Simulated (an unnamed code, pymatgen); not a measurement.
# Powder patterns of SrGa3 with pymatgen

Wanted: positions, intensities and indices of the lines of SrGa3. A made-up structure: cell and coordinates come from a PBEsol relaxation of a made-up starting structure.

Library: pymatgen 2026.9.24; kinematic powder X-ray diffraction, neutral independent atoms without anomalous dispersion, Lorentz-polarisation factor of an unpolarised beam without monochromator. For the neutron runs: kinematic powder neutron diffraction, constant wavelength, bound coherent scattering lengths of natural elements, Lorentz factor 1/(sin² θ cos θ), nuclear scattering alone.

## Run 1: Co Kα (mean) X-rays, λ = 1.79026 Å

File run.py:

```python
from pymatgen.analysis.diffraction.xrd import XRDCalculator
from pymatgen.core import Lattice, Structure

s = Structure.from_spacegroup(
    "Fm-3m", Lattice.cubic(7.06511),
    ["Sr", "Ga", "Ga"],
    [[0, 0, 0],
     [0.5, 0, 0],
     [0.25, 0.25, 0.75]], tol=1e-3)
print(s.composition.formula, "|", len(s), "sites | density %.3f g/cm^3" % s.density)
calc = XRDCalculator(wavelength="CoKa", debye_waller_factors={"Sr": 1.06, "Ga": 0.79})
pat = calc.get_pattern(s, two_theta_range=(0, 120))
print("two_theta,d_spacing,intensity,reflections")
for tt, d, i, hkls in zip(pat.x, pat.d_hkls, pat.y, pat.hkls):
    if i < 1:
        continue
    print(f"{tt:.3f},{d:.4f},{i:.2f}," + " ".join("(" + " ".join(map(str, h["hkl"])) + ")x%d" % h["multiplicity"] for h in hkls))
```

```console
$ python run.py
```

```text
Sr4 Ga12 | 16 sites | density 5.590 g/cm^3
two_theta,d_spacing,intensity,reflections
41.998,2.4979,100.00,(2 2 0)x12
60.900,1.7663,15.68,(4 0 0)x6
76.733,1.4422,30.24,(4 2 2)x24
91.567,1.2489,9.63,(4 4 0)x12
106.510,1.1171,15.60,(6 2 0)x24
```

It took 1.9 s on 4 threads of Arm Neoverse V1 (shared host), peak memory 0.16 GiB.

5 lines are printed; the strongest is 220 at 42.00° (d = 2.498 Å).

## Run 2: neutrons of λ = 1.5402 Å

Contents of POSCAR:

```
sample
1.0
    7.0651056000     0.0000000000     0.0000000000
    0.0000000000     7.0651056000     0.0000000000
    0.0000000000     0.0000000000     7.0651056000
Sr Ga
4 12
Direct
0.00000000 0.00000000 0.00000000
0.00000000 0.50000000 0.50000000
0.50000000 0.00000000 0.50000000
0.50000000 0.50000000 0.00000000
0.50000000 0.00000000 0.00000000
0.25000000 0.25000000 0.75000000
0.25000000 0.75000000 0.75000000
0.50000000 0.50000000 0.50000000
0.25000000 0.75000000 0.25000000
0.25000000 0.25000000 0.25000000
0.00000000 0.00000000 0.50000000
0.75000000 0.25000000 0.25000000
0.75000000 0.75000000 0.25000000
0.00000000 0.50000000 0.00000000
0.75000000 0.75000000 0.75000000
0.75000000 0.25000000 0.75000000
```

Contents of run.py:

```python
from pymatgen.analysis.diffraction.neutron import NDCalculator
from pymatgen.core import Structure

s = Structure.from_file("POSCAR")
print(s.composition.formula, "|", len(s), "sites | density %.3f g/cm^3" % s.density)
calc = NDCalculator(wavelength=1.5402)
pat = calc.get_pattern(s, two_theta_range=(10, 150))
print("2theta      d       I   hkl x multiplicity")
for tt, d, i, hkls in zip(pat.x, pat.d_hkls, pat.y, pat.hkls):
    if i >= 2:
        print("%7.3f %7.4f %7.2f  " % (tt, d, i) + " ".join("(" + " ".join(map(str, h["hkl"])) + ")x%d" % h["multiplicity"] for h in hkls))
```

```console
$ python run.py
```

```text
Sr4 Ga12 | 16 sites | density 5.590 g/cm^3
2theta      d       I   hkl x multiplicity
 35.914  2.4979  100.00  (2 2 0)x12
 51.698  1.7663   26.43  (4 0 0)x6
 64.551  1.4422   75.01  (4 2 2)x24
 76.137  1.2489   30.21  (4 4 0)x12
 87.162  1.1171   52.53  (6 2 0)x24
 98.082  1.0198   16.12  (4 4 4)x8
109.310  0.9441   93.97  (6 4 2)x48
121.385  0.8831   12.15  (8 0 0)x6
135.307  0.8326   83.40  (6 6 0)x12 (8 2 2)x24
```

Run time: 1.7 s on 4 threads of Arm Neoverse V1 (shared host), peak memory 0.16 GiB.

9 lines are printed; the strongest is 220 at 35.91° (d = 2.498 Å).

**Reading.** The cell of run 1 is cubic, Fm-3m. All indices obey h, k, l all odd or all even, so the lattice is face-centred (F). The space group sets no further condition on zones or rows. Absences alone leave F23, Fm-3, F432, F-43m and Fm-3m; intensities must choose among them. The listed lines don't settle it: they also obey conditions that the true group lacks (for one, 0kl: k+l=4n; hhl: l=2n), since the lines that break them are weak, overlapped or out of range. Groups such as Fd-3c, F-43c, Fm-3c, Fd-3, Fd-3m, F4_132, Ia-3d and I-43d, each with conditions of its own, can't be excluded from this list. The lines of run 1 alone also index on a smaller cell.

[Logs are printed without paths, hosts, clocks, repeated set-up lines and the standing remarks that a program may print on its own settings, such as how far it seeks lower states.]

[A formula made up here can match a known compound.]
